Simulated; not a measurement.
# NaSnF3 (model cell, started as cubic perovskite with Sn in the octahedra), mode at q = (0, 0, -0.5) of 164.3i cm⁻¹, pattern of space group no. 11: energy from the parent against largest atomic shift, fitted and tested on a withheld row

System: NaSnF3 (model cell, started as cubic perovskite with Sn in the octahedra), mode at q = (0, 0, -0.5) of 164.3i cm⁻¹, pattern of space group no. 11, 2 Na, 2 Sn and 6 F in the cell. Cell as run: a = 4.550, b = 4.550, c = 9.100 Å, angles 90.0, 90.0, 90.0°, 10 atoms. From the study “NaSnF3 (model cell, started as cubic perovskite with Sn in the octahedra): a soft mode frozen in”.

Method: DFT LDA, scalar-relativistic, plane waves, PAW; PAW set soft_1. Settings shared by all rows: cutoff 420 eV. Each path keeps the symmetry of its pattern, so a lower phase may lie along a pattern not tried. Spin-orbit coupling is left out, which can matter for the heavy elements here. The starting cell was built on a prototype and not taken from a measurement, so the phase need not exist.

Results; the value marked ? is withheld:

```csv
largest atomic shift (Å),energy from the parent (meV/atom)
0,0.00
0.04,?
0.08,-2.27
0.14,-6.24
0.22,-11.83
0.32,-12.20
0.45,18.57
```

What energy from the parent should the row at largest atomic shift = 0.04 Å hold? Fit a suitable law to the other rows.

**Law.** Measured from the parent, where it is zero, the energy is expanded in even powers of the amplitude, as for a mode whose two signs are alike. In symbols, E = c2 u² + c4 u⁴ + c6 u⁶, with energy from the parent in meV/atom.

**Fit.** Least squares on 5 rows gives c2 = -365.9, c4 = 2565.35 and c6 = -1509.14.

```csv
largest atomic shift (Å),computed,fit,computed − fit
0.08,-2.27,-2.237,-0.033
0.14,-6.24,-6.197,-0.043
0.22,-11.83,-11.871,0.041
0.32,-12.20,-12.189,-0.011
0.45,18.57,18.569,0.001
```

The quadratic term is negative, so the parent is unstable along this mode; the fit's minimum lies at u = 0.277 Å, 13.7 meV/atom down.

**Prediction.** At largest atomic shift = 0.04 Å the law predicts -0.579 meV/atom. The computed value is -0.59 meV/atom, 0.011 below the prediction. The row lies between zero, where the law vanishes, and the first fitted row, so this is an interpolation. The miss is smaller than the rms residual of the fit, 0.031.

Measured cost of this study's runs, whether or not they are used above (NaSnF3, cutoff 420 eV), all on 4 threads of Arm Neoverse V2, shared host:

| run | level | atoms | k-mesh | q-mesh | runs | wall time |
| --- | --- | --- | --- | --- | --- | --- |
| SCF | LDA | 5 | 4×4×4 to 12×12×12 | – | 28 | 0.82 to 64 s each |
| cell relaxation | LDA | 5 | 6×6×4 to 12×12×12 | – | 10 | 3 s to 8.9 min each |
| DFPT phonons | LDA | 5 | 6×6×4 to 12×12×12 | various | 6 | 69 s to 6.3 min each |
| SCF | LDA, spin-orbit | 5 | 12×12×12 | – | 1 | 63 s |
| SCF | LDA | 10 | 8×8×4 | – | 23 | 6.3 to 24 s each |
| cell relaxation | LDA | 10 | 6×6×4 to 8×8×4 | – | 4 | 11 s to 2.8 min each |

[Logs are printed without paths, hosts, clocks, repeated set-up lines and the standing remarks that a program may print on its own settings, such as how far it seeks lower states.]

[Hosts, paths, dates, database ids (printed as entryN), source tags and the programs' standing remarks are cut or masked in the printed files.]
